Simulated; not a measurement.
# CsBiSe3 (model cell, started as cubic perovskite with Bi in the octahedra): phonon inputs changed

Aim: a phonon run on CsBiSe3 (model cell, started as cubic perovskite with Bi in the octahedra) at the usual settings, then tests of other inputs against it.

Program: an electronic-structure code. Level of theory: DFT PBE, scalar-relativistic, plane waves, PAW; PAW set soft_1. Results are calculated unless marked as measured.

The structure was built from a prototype and need not be the compound's stable phase.

## Step 1: Starting point

The structure is cubic, space group Pm-3m (No. 221). Conventional cell: a = 5.646 Å, b = 5.646 Å, c = 5.646 Å, α = 90.00°, β = 90.00°, γ = 90.00°. Nearest to Cs lie 12 Se at 3.99 Å. Nearest to Bi lie 6 Se at 2.82 Å. Se has 2 Bi at 2.82 Å and 4 Cs at 3.99 Å nearest. Farther neighbours and most contacts between anions are not listed.

## Step 2: Linear response at the zone centre

The cell comes from relaxations at this level that are not shown. The zone centre comes first: it holds the modes that light can see, as far as symmetry allows. No field response is asked, since the mesh shows no gap.

The input, input.yaml:

```yaml
crystal:
  lattice:
    - [5.6457865512, 0.0, 0.0]
    - [0.0, 5.6457865512, 0.0]
    - [0.0, 0.0, 5.6457865512]
  atoms:
    - { symbol: Cs, position: [0.0, 0.0, 0.0] }
    - { symbol: Bi, position: [0.5, 0.5, 0.5] }
    - { symbol: Se, position: [0.5, 0.5, 0.0] }
    - { symbol: Se, position: [0.5, 0.0, 0.5] }
    - { symbol: Se, position: [0.0, 0.5, 0.5] }
kpoints:
  mp_grid: { grid: [6, 6, 6] }
hamiltonian:
  xc: pbe
  pseudopotentials: { kind: paw, paw: { folder: soft_1 } }
scf:
  occupations: { method: methfessel_paxton, width: 0.2 }
output:
  eigenvalues: true
phonons:
  method: dfpt
```

Run with:

```sh
$ dft run input.yaml --threads 4 --pin off --max-ram 16384MiB --backend cpu --events-out ev --progress --plain --runs-dir out
```

Numbers of over 12 decimals in the logs are rounded to 6 here.

The program printed:

```text
zone centre: on kpoints.mp_grid the ground state, and the responses unless they are solved on pairs of k-points, stand on 64 of the mesh's 216 k-points, reduced under 8 symmetry operations, with k and −k counted as one. Each operation leaves every solved displacement unchanged or reverses it
Engine: dft, aarch64-unknown-linux-gnu
Pseudopotentials: kind: paw
Pseudopotential: Cs, paw, valence charge 9, recommended cutoff 420 eV (normal), soft_1/Cs.paw
Pseudopotential: Bi, paw, valence charge 15, recommended cutoff 420 eV (normal), soft_1/Bi.paw
Pseudopotential: Se, paw, valence charge 16, recommended cutoff 420 eV (normal), soft_1/Se.paw
Functional definition: PBE
  parameter kappa = 0.804
  parameter beta = 0.066725
  exchange = pbe_x(kappa = kappa, mu = beta*pi^2/3)
  correlation = pbe_c(beta = beta)
Crystal: 5 atoms, lattice volume = 179.959 Å³
Basis set: ecut = 420 eV, 3575 PW (Γ), exchange–correlation on 80×80×80 points (8 copies of the dense FFT grid, shifted against one another)
Bands: 44, of which v1, the nominal top of the filled ones, is band 36 counted from 1 (35 counted from 0)
Symmetry: 48 space group operations
k-points: 64 of 216 (irreducible under 8 space group operations)
Non-local potential: Cs, projectors of the file, l = 0: 3, l = 1: 2, l = 2: 2, l = 3: 2
Non-local potential: Bi, projectors of the file, l = 0: 2, l = 1: 2, l = 2: 2, l = 3: 1
Non-local potential: Se, projectors of the file, l = 0: 2, l = 1: 2, l = 2: 3, l = 3: 1
PAW form: soft (Blöchl's): semilocal exchange-correlation on the pseudo side does not see the compensation charge
PAW one-centre angular grid: Cs, 194 points (default); XC on 64 Gauss nodes
PAW one-centre angular grid: Bi, 590 points (default); XC on 64 Gauss nodes
PAW one-centre angular grid: Se, 590 points (default); XC on 64 Gauss nodes
Initial density: superposition of atomic densities (chi_scale 0.1, normalization cell, long waves kept (reshape's long-wave potential 0.00 eV rms))
Initial wavefunctions: pseudopotential atomic-orbital guess
Functional: x = pbe(κ = 0.804, μ = 0.219515), c = pbe(β = 0.066725)
SCF iter   1: F=—  HF=-34480.315122 eV  |F-HF|=—  |Δ(HF+E_count)|=         —  Δρ=2.70e-2  dr2=3.22e0  ethr=3.10e-3  ⟨swp⟩=7.5  Hψ=11705  notcnv=0
preconditioner: auto → LDOS  [metal: Δε(μ)=0.108 eV  Ē_g=9.644 eV  σ=0.200 eV  W_gap=0.41  n_scr=32 (ndim 8)  ℏωp=15.2 eV  f_vac=0.041  D(μ)=5.31/eV (n_scr^D=32)  β→1.0]
SCF iter   2: F=—  HF=-34478.871458 eV  |F-HF|=—  |Δ(HF+E_count)|=    1.44e0  S|Δr|=    0.00e0  Δρ=1.10e-2  dr2=1.86e-1  ethr=3.10e-3  ⟨swp⟩=4.0  Hψ=5175  notcnv=0  defer=119
SCF iter   3: F=—  HF=-34478.840755 eV  |F-HF|=—  |Δ(HF+E_count)|=   3.07e-2  S|Δr|=    0.00e0  Δρ=1.88e-3  dr2=1.46e-2  ethr=2.58e-4  ⟨swp⟩=2.1  Hψ=5538  notcnv=0  defer=114
SCF iter   4: F=—  HF=-34478.835880 eV  |F-HF|=—  |Δ(HF+E_count)|=   4.88e-3  S|Δr|=    0.00e0  Δρ=5.87e-4  dr2=9.84e-4  ethr=2.03e-5  ⟨swp⟩=2.0  Hψ=5520  notcnv=0  defer=111
SCF iter   5: F=—  HF=-34478.835301 eV  |F-HF|=—  |Δ(HF+E_count)|=   5.79e-4  S|Δr|=    0.00e0  Δρ=1.94e-4  dr2=7.15e-5  ethr=1.37e-6  ⟨swp⟩=2.0  Hψ=5006  notcnv=0  defer=111
SCF iter   6: F=—  HF=-34478.835352 eV  |F-HF|=—  |Δ(HF+E_count)|=   5.17e-5  S|Δr|=    0.00e0  Δρ=4.87e-5  dr2=6.07e-6  ethr=9.93e-8  ⟨swp⟩=2.0  Hψ=3662  notcnv=0  defer=111
SCF iter   7: F=—  HF=-34478.835361 eV  |F-HF|=—  |Δ(HF+E_count)|=   8.90e-6  S|Δr|=    0.00e0  Δρ=1.74e-5  dr2=8.96e-7  ethr=8.43e-9  ⟨swp⟩=2.0  Hψ=3646  notcnv=0  defer=111
SCF iter   8: F=—  HF=-34478.835361 eV  |F-HF|=—  |Δ(HF+E_count)|=   6.85e-8  S|Δr|=    0.00e0  Δρ=3.59e-6  dr2=3.35e-8  ethr=1.24e-9  ⟨swp⟩=2.3  Hψ=4154  notcnv=0  defer=111
SCF iter   9: F=—  HF=-34478.835361 eV  |F-HF|=—  |Δ(HF+E_count)|=   4.52e-9  S|Δr|=    0.00e0  Δρ=4.25e-7  dr2=4.34e-10  ethr=4.65e-11  ⟨swp⟩=2.0  Hψ=3772  notcnv=0  defer=111
SCF iter  10: F=—  HF=-34478.835361 eV  |F-HF|=—  |Δ(HF+E_count)|=  2.18e-11  S|Δr|=    0.00e0  Δρ=1.20e-7  dr2=1.83e-11  ethr=1.00e-12  ⟨swp⟩=2.1  Hψ=4029  notcnv=0  defer=111
SCF iter  11: F=-34478.835361 eV  HF=-34478.835361 eV  |F-HF|=7.28e-12  |Δ(HF+E_count)|=  7.28e-12  S|Δr|=    0.00e0  Δρ=2.11e-8  dr2=5.73e-13  ethr=1.00e-12  ⟨swp⟩=14.0  Hψ=15173  notcnv=0
SCF 1 converged in 11 iterations: F = -34478.835361 eV  dr2 = 5.73e-13
  greatest PAW one-centre occupation: 1.000 electrons in one spin orbital (limit 2), on the Se atom at site 2 (counted from 0), in its partial waves of l = 2
DFPT response loops at Γ: preconditioner auto → Kerker (q_TF=auto, 2.342 Å⁻¹) (partly filled bands, converged f_vac=0.068); β = 1.00, the filter's whole step (`scf.mixing.beta` (0.50) is not read by the response loops under this deck's `scf.mixing.preconditioner`; to damp them name `kerker` or `kerker_dos`, under which they read `scf.mixing.beta`, and type it under 1.00, their step now; both keys bind the ground state too); Broyden in place of MSR1
SCF converged after 11 iterations
Stability not checked: this state was not tested for a lower state beside it, because cold or Methfessel-Paxton smearing, or corrected tetrahedra, fill the levels in a way that the test cannot read (fill_not_monotonic; see scf.lower_state_search)
Free energy (F): -34478.835361 eV
Harris-Foulkes:  -34478.835361 eV  (|F-HF|=7.28e-12)
Internal energy: -34478.842832 eV  (E = F + TS)
E sigma→0 (E₀):  -34478.837229 eV
Entropy (-TS):   0.007471 eV (1.494 meV/atom)
Fermi energy:    5.032437 eV
--- Per-component energies (eV) ---
  E_band       = -1457.286348
  E_kinetic    = 725.400531
  E_local      = -11359.784104  (includes V_loc(G=0)·N_el)
  E_nonlocal   = -630.179105
  E_hartree    = 5605.610093
  E_xc         = -584.401833
  E_vxc        = -536.938790  (∫ρ·V_xc dr)
  E_paw        = -22114.291725  (= ΣΔE_a)
  E_vpaw       = -867.004175  (= ΣTr[D̂ρ^β])
  E_aug_tail   = -0.000905  (compensation charges beyond the density's cutoff)
  E_ewald      = -6121.195783
  E_smearing   = 0.007471  (= −TS)
  E_closure    = 0.000000  (closes the sum)
  Σ components = -34478.835361   (vs F -34478.835361, Δ=0.00e0)
--- Band table (eV; the first three rows and the last of 64) ---
  k-point 0: bands = [... 32 lower, 4.6057, 4.6057, 4.8014, 4.8014, 4.8014, 9.2108, 9.8159, 9.8159, ... 4 higher]
  k-point 1: bands = [... 32 lower, 4.5338, 4.5338, 4.6855, 4.7381, 4.7381, 9.5940, 10.0325, 10.1287, ... 4 higher]
  k-point 2: bands = [... 32 lower, 4.3811, 4.3811, 4.6088, 4.6332, 4.6332, 8.5966, 10.4868, 10.6302, ... 4 higher]
  k-point 63: bands = [... 32 lower, 4.3220, 5.4516, 5.4516, 5.4516, 6.0528, 6.0528, 6.0528, 6.2749, ... 4 higher]
--- Phonons (Γ-DFPT): 4 representative perturbations + reference, on 64 of 216 k-points (Σ response iterations 13) ---
  k mesh reduced under 8 symmetry operations, with k and −k counted as one. Each operation leaves every solved displacement unchanged or reverses it
  ASR residual: 4.012e-5 → 0.000e0 eV/Å²; symmetrization residual: 2.894e-5 eV/Å²
  ASR residual per site (eV/Å²): 1.83e-5 3.23e-5 4.01e-5 4.01e-5 4.01e-5
  Γ frequencies (cm⁻¹): -47.96 -47.96 -47.96 -5.51 -5.51 -5.51 0.00 0.00 0.00 49.79 49.79 49.79 70.11 70.11 70.11
  non-analytic LO–TO correction: not included (Born effective charges unavailable; polar crystals: no LO–TO splitting at Γ)
```

It took 75 s on 4 threads of Arm Neoverse V1, shared host; peak memory 1.9 GiB; 4.9 min of CPU time.

In the SCF lines HF is the Harris–Foulkes energy and dr2 the Hartree energy of the density residual, in eV; the loop may stop once dr2 is under the threshold and the program's other checks hold. Hψ counts applications of the Hamiltonian.

This step gave:

| Item | Value |
| --- | --- |
| volume per atom | 35.99 Å³ |
| gap on the k-mesh | 0 eV |
| sum-rule residual before enforcement | 4.01e-5 eV/Å² |
| point group | m-3m |
| highest optical mode at the zone centre (no LO-TO term) | 70.11 cm⁻¹ |
| lowest optical zone-centre mode | -47.96 cm⁻¹ |

Patterns of degenerate modes are one choice out of their space. Modes at Γ, with each element's share of the kinetic energy (negative means imaginary):

```tsv
mode	frequency (cm⁻¹)	symmetry	Cs %	Bi %	Se %
1	-48.0	T1u	3	43	54
2	-48.0	T1u	3	43	54
3	-48.0	T1u	3	43	54
4	-5.5	T2u	0	0	100
5	-5.5	T2u	0	0	100
6	-5.5	T2u	0	0	100
7	0.0	acoustic	23	36	41
8	0.0	acoustic	23	36	41
9	0.0	acoustic	23	36	41
10	49.8	T1u	74	4	22
11	49.8	T1u	74	4	22
12	49.8	T1u	74	4	22
13	70.1	T1u	0	17	82
14	70.1	T1u	0	17	82
15	70.1	T1u	0	17	82
```

Displacements in mode 3 (-48.0 cm⁻¹), the largest set to 1:
```
Cs1 -0.27  0.00  0.00
Bi2  0.79  0.00  0.00
Se3 -1.00  0.00  0.00
Se4 -1.00  0.00  0.00
Se5  0.35  0.00  0.00
```

Displacements in mode 13 (70.1 cm⁻¹), the largest set to 1:
```
Cs1  0.01  0.00  0.00
Bi2 -0.29  0.00  0.00
Se3 -0.13  0.00  0.00
Se4 -0.13  0.00  0.00
Se5  1.00  0.00  0.00
```

Before it was imposed, the acoustic sum rule was missed by 4.0e-5 eV/Å². Small misses are needed for a sound result but don't prove that mesh and cutoff are converged. The lowest optical mode is imaginary, 48.0i cm⁻¹, so the energy falls along it.

## Step 3: Phonons on a q mesh

Stability and thermal properties need the whole zone. Linear response on a 2×2×2 q mesh gives force constants as far as a supercell of that size would.

Changes to input.yaml since step 2:

```diff
@@ -22 +22,8 @@
   method: dfpt
+  qmesh: [2, 2, 2]
+  temperatures: { t_max: 1000, t_step: 50 }
+  qpath:
+    path:
+      - [[0.0, 0.0, 0.0], [0.0, 0.5, 0.0], [0.5, 0.5, 0.0], [0.0, 0.0, 0.0], [0.5, 0.5, 0.5], [0.0, 0.5, 0.0]]
+      - [[0.5, 0.5, 0.5], [0.5, 0.5, 0.0]]
+    npoints: 10
```

The program printed:

```text
[...]
Crystal: 5 atoms, lattice volume = 179.959 Å³
Basis set: ecut = 420 eV, 3575 PW (Γ), exchange–correlation on 80×80×80 points (8 copies of the dense FFT grid, shifted against one another)
Bands: 44, of which v1, the nominal top of the filled ones, is band 36 counted from 1 (35 counted from 0)
Symmetry: 48 space group operations
k-points: 20 of 216
[...]
SCF iter   1: F=—  HF=-34480.315058 eV  |F-HF|=—  |Δ(HF+E_count)|=         —  Δρ=2.70e-2  dr2=3.21e0  ethr=3.10e-3  ⟨swp⟩=8.2  Hψ=3745  notcnv=0
[...]
SCF iter  11: F=-34478.835361 eV  HF=-34478.835361 eV  |F-HF|=1.46e-11  |Δ(HF+E_count)|=    0.00e0  S|Δr|=    0.00e0  Δρ=2.16e-8  dr2=5.99e-13  ethr=1.00e-12  ⟨swp⟩=13.5  Hψ=4569  notcnv=0
SCF 1 converged in 11 iterations: F = -34478.835361 eV  dr2 = 5.99e-13
[...]
iter 1 solved again at ethr=9.71e-8 eV; its pass at ethr=3.10e-3 eV (dr2=6.99e-5 eV) is discarded
SCF iter   1: F=—  HF=-34478.835369 eV  |F-HF|=—  |Δ(HF+E_count)|=         —  Δρ=4.23e-7  dr2=7.83e-10  ethr=9.71e-8  ⟨swp⟩=3.1  Hψ=6117  notcnv=0
eigensolver tolerance schedule: the retry pair's looser diagonalisation over-reported the residual by 89277.62 of it (diagonalisation noise at an unbounded share of the residual, at the tolerance the schedule requests for it); recorded, not acted on — ethr = c·dr2/N_el stays at c = 1.0e-1
[...]
SCF iter   2: F=—  HF=-34478.835361 eV  |F-HF|=—  |Δ(HF+E_count)|=   7.23e-6  S|Δr|=    0.00e0  Δρ=3.69e-7  dr2=5.33e-10  ethr=1.09e-12  ⟨swp⟩=4.0  Hψ=2235  notcnv=0
[...]
SCF iter   7: F=-34478.835361 eV  HF=-34478.835361 eV  |F-HF|=7.28e-12  |Δ(HF+E_count)|=    0.00e0  S|Δr|=    0.00e0  Δρ=1.36e-8  dr2=8.15e-13  ethr=1.00e-12  ⟨swp⟩=3.9  Hψ=2053  notcnv=0
SCF 2 converged in 7 iterations: F = -34478.835361 eV  dr2 = 8.15e-13
phonons: the bands overlap, so this run is a metal and interpolates without the dipole-dipole term. If the crystal is really an insulator or semiconductor, its LO-TO splitting is missing
NSCF: frozen V_eff on 20 k-points
[...]
DFPT response loops at q = (0, 0, 0) (fractional): preconditioner auto → Kerker (q_TF=auto, 2.342 Å⁻¹) (partly filled bands, converged f_vac=0.068); β = 1.00, the filter's whole step (`scf.mixing.beta` (0.50) is not read by the response loops under this deck's `scf.mixing.preconditioner`; to damp them name `kerker` or `kerker_dos`, under which they read `scf.mixing.beta`, and type it under 1.00, their step now; both keys bind the ground state too); Broyden in place of MSR1
[...]
SCF converged after 11 iterations
[...]
Free energy (F): -34478.835361 eV
[...]
Internal energy: -34478.842832 eV  (E = F + TS)
E sigma→0 (E₀):  -34478.837229 eV
Entropy (-TS):   0.007471 eV (1.494 meV/atom)
Fermi energy:    5.032437 eV
[...]
--- Band table (eV; the first three rows and the last of 20) ---
  k-point 0: bands = [... 32 lower, 4.6057, 4.6057, 4.8014, 4.8014, 4.8014, 9.2108, 9.8159, 9.8159, ... 4 higher]
  k-point 1: bands = [... 32 lower, 4.5338, 4.5338, 4.6855, 4.7381, 4.7381, 9.5940, 10.0325, 10.1287, ... 4 higher]
  k-point 2: bands = [... 32 lower, 4.3811, 4.3811, 4.6088, 4.6332, 4.6332, 8.5966, 10.4868, 10.6302, ... 4 higher]
  k-point 19: bands = [... 32 lower, 4.3220, 5.4516, 5.4516, 5.4516, 6.0528, 6.0528, 6.0528, 6.2749, ... 4 higher]
--- Phonons (Γ-DFPT): 4 representative perturbations + reference (Σ response iterations 13) ---
  ASR residual: 4.270e-5 → 0.000e0 eV/Å²; symmetrization residual: 2.800e-5 eV/Å²
  ASR residual per site (eV/Å²): 2.14e-5 3.27e-5 4.27e-5 4.27e-5 4.27e-5
[...]
--- Phonons (arbitrary-q DFPT): 4 irreducible q on the 2×2×2 mesh ---
  q = [0.0000, 0.0000, 0.0000] (star 1, of the zone-centre solve; hermiticity 4.90e-5, symmetrization 5.36e-11): -47.96 -47.96 -47.96 -5.51 -5.51 -5.51 -0.00 0.00 0.00 49.79 49.79 49.79 70.11 70.11 70.11
  q = [0.0000, 0.0000, -0.5000] (star 3, 9 solved perturbations in 504 linear systems a pass and spin channel, the states on 64 of 216 k-point pairs; hermiticity 1.38e-5, symmetrization 1.53e-11): -55.88 -53.10 -42.42 -42.42 -38.09 -38.09 25.26 25.26 42.53 43.98 43.98 74.79 74.79 88.22 141.64
[...]
sum rule: each row above includes the acoustic sum rule's correction from the zone centre's row sums; it moved no ω² by more than (0.38 cm⁻¹)²
  mesh force constants: q→R imaginary residual 3.31e-18; ASR residual 4.270e-5 → 0.000e0 eV/Å²; symmetrization residual 2.665e-15 eV/Å²
  interpolated dispersion: 62 rows × 15 modes
  density of states and harmonic sums: on the 12×12×12 q-mesh, interpolated from the force constants of a 2×2×2 supercell (no non-analytic term)
  largest difference from the sums on the solved wave vectors: F 1.37e-1 eV, S 1.53e-4 and C_V 2.39e-5 eV/K
  zero-point energy: 0.039280 eV/cell   skipped modes (ω ≤ 0): 480, of them read as no rigid motion or as one in doubt: 477 (5.813e0 modes/cell left out, lowest -58.64 cm⁻¹)   left out of the sums: 3.88e-1 of the cell's modes: C_V's classical limit lies that fraction below 3 k_B per atom; for a crystal, a wire or a layer, F and S can be off by more, and a phonons.interpolated_qmesh denser along its periods is the remedy for the sampling
```

Elapsed: 6.1 min, on 4 threads; peak memory 1.7 GiB; 24 min of CPU time.

Numbers from this step:

```
sum-rule residual before enforcement                    : 4.27e-5 eV/Å²
lowest frequency on the path                            : -58.64 cm⁻¹
highest frequency on the path or at a solved wavevector : 145.9 cm⁻¹
lowest mode on the q mesh (acoustic modes at Γ apart)   : -58.64 cm⁻¹
```

Frequencies (cm⁻¹) solved at each irreducible wavevector; negative means imaginary. Frequencies by wavevector, by row:

```tsv
q in reciprocal lattice units	star	mode 1	mode 2	mode 3	mode 4	mode 13	mode 14	mode 15
0 0 0	1	-48	-48	-48	-5.5	70.1	70.1	70.1
0 0 -0.5	3	-55.9	-53.1	-42.4	-42.4	74.8	88.2	141.6
0 -0.5 -0.5	3	-58.6	-58.6	-38.9	-38.9	87	132.7	145.7
-0.5 -0.5 -0.5	1	-48.8	-48.8	-48.8	21	135.1	135.1	145.9
```

Symmetry leaves 4 wavevectors to solve. The lowest mode among them, the acoustic zeros apart, lies at q = (0, -0.5, -0.5) and is imaginary, 58.6i cm⁻¹, so the energy falls along it.

(Continued in part 2 of 2.)

[Logs are printed without paths, hosts, clocks, repeated set-up lines and the standing remarks that a program may print on its own settings, such as how far it seeks lower states.]

[Hosts, paths, dates, database ids (printed as entryN), source tags and the programs' standing remarks are cut or masked in the printed files.]
